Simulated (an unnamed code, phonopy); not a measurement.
# Calculated records

```
SnOs (hypothetical, Pm-3m): a volume series of phonon spectra
1.0
     3.25408    0.00000    0.00000
     0.00000    3.25408    0.00000
     0.00000    0.00000    3.25408
Sn Os
1 1
Direct
  0.50000 0.50000 0.50000
  0.00000 0.00000 0.00000
# method: DFT PBE, scalar-relativistic, plane waves, PAW (and 1 further level or step)
# program: the unnamed code and phonopy 4.10.0
# settings of one run: cutoff 420 eV, 16×16×16 k-mesh, Methfessel-Paxton occupations, smearing width 0.15 eV, 4×4×4 q-mesh
# cost: 18 runs, 49 min in all on 4 threads of Arm Neoverse V2, shared host (the runs of this entry)
# notes: The structure was built from a prototype and need not be the compound’s stable phase. The program’s warnings: eigensolver not converged. The fit leaves out the electrons’ free energy, which adds to C_P and to the expansion of a metal at high temperature.
# volume expansion coefficient at 300 K: 30.36 1e-6/K
# isothermal bulk modulus at 300 K: 183.1 GPa
# C_P at 300 K: 24.65 J/mol-atom/K
# Grüneisen parameter at 300 K: 2.416
# mean mode Grüneisen parameter at 300 K: 2.35
```

[Logs are printed without paths, hosts, clocks, repeated set-up lines and the standing remarks that a program may print on its own settings, such as how far it seeks lower states.]

[Hosts, paths, dates, database ids (printed as entryN), source tags and the programs' standing remarks are cut or masked in the printed files.]

[A step with changed settings may run another functional than the one named; its input shows which.]
